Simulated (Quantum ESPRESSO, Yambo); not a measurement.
Two runs on AlN (honeycomb monolayer).

The cell holds 2 atoms: 1 Al and 1 N. Its edges and angles: a = 3.127 Å, b = 3.127 Å, c = 14.000 Å, α = 90.0°, β = 90.0°, γ = 120.0°. Vacuum lies along c.

```
Al N
1.0
     3.12718    0.00000    0.00000
    -1.56359    2.70822    0.00000
     0.00000    0.00000   14.00000
Al N
1 1
Direct
  0.33333 0.66667 0.50000
  0.66667 0.33333 0.50000
```

The structure was relaxed with PBE. The runs that relaxed it are not among those shown.

The first (Yambo, G0W0 on PBE, norm-conserving files, 12×12×1 mesh, 77 bands, screening to 129.3 eV, Godby-Needs plasmon pole) moved the gap on the mesh from 2.91 eV to 5.08 eV.

Question: What gap does the second give (Yambo, one-shot Hartree-Fock on PBE, norm-conserving files, 12×12×1 mesh, 77 bands, static)?

9.99 eV, that is +4.91 eV from the first. Without screening, exchange opens the gap far too much.

Wall times in the study that this comes from, which may hold more runs than are used here (AlN, 2 atoms, k-mesh 12×12×1, cutoff 72 Ry), all on 8 MPI ranks of Arm Neoverse V1, shared host:

| program | run | level | bands | wall time |
| --- | --- | --- | --- | --- |
| Quantum ESPRESSO's pw.x | SCF | PBE | – | 6.5 s |
| Quantum ESPRESSO's pw.x | states at fixed density | PBE | 161 | 33 s |

Each time is that of one step. Some steps read the files of earlier runs, which need not all be listed here.

[Paths, hosts, dates, memory and timing lines, banners, echoed tables and standing remarks are left out of the program output.]

[Logs are printed without paths, hosts, clocks, repeated set-up lines and the standing remarks that a program may print on its own settings, such as how far it seeks lower states.]

[Runs of the session that timed out or met a known fault of the program may be left out.]

[Hosts, paths, dates, database ids (printed as entryN), source tags and the programs' standing remarks are cut or masked in the printed files.]

[This study's Quantum ESPRESSO runs used version 7.5.]
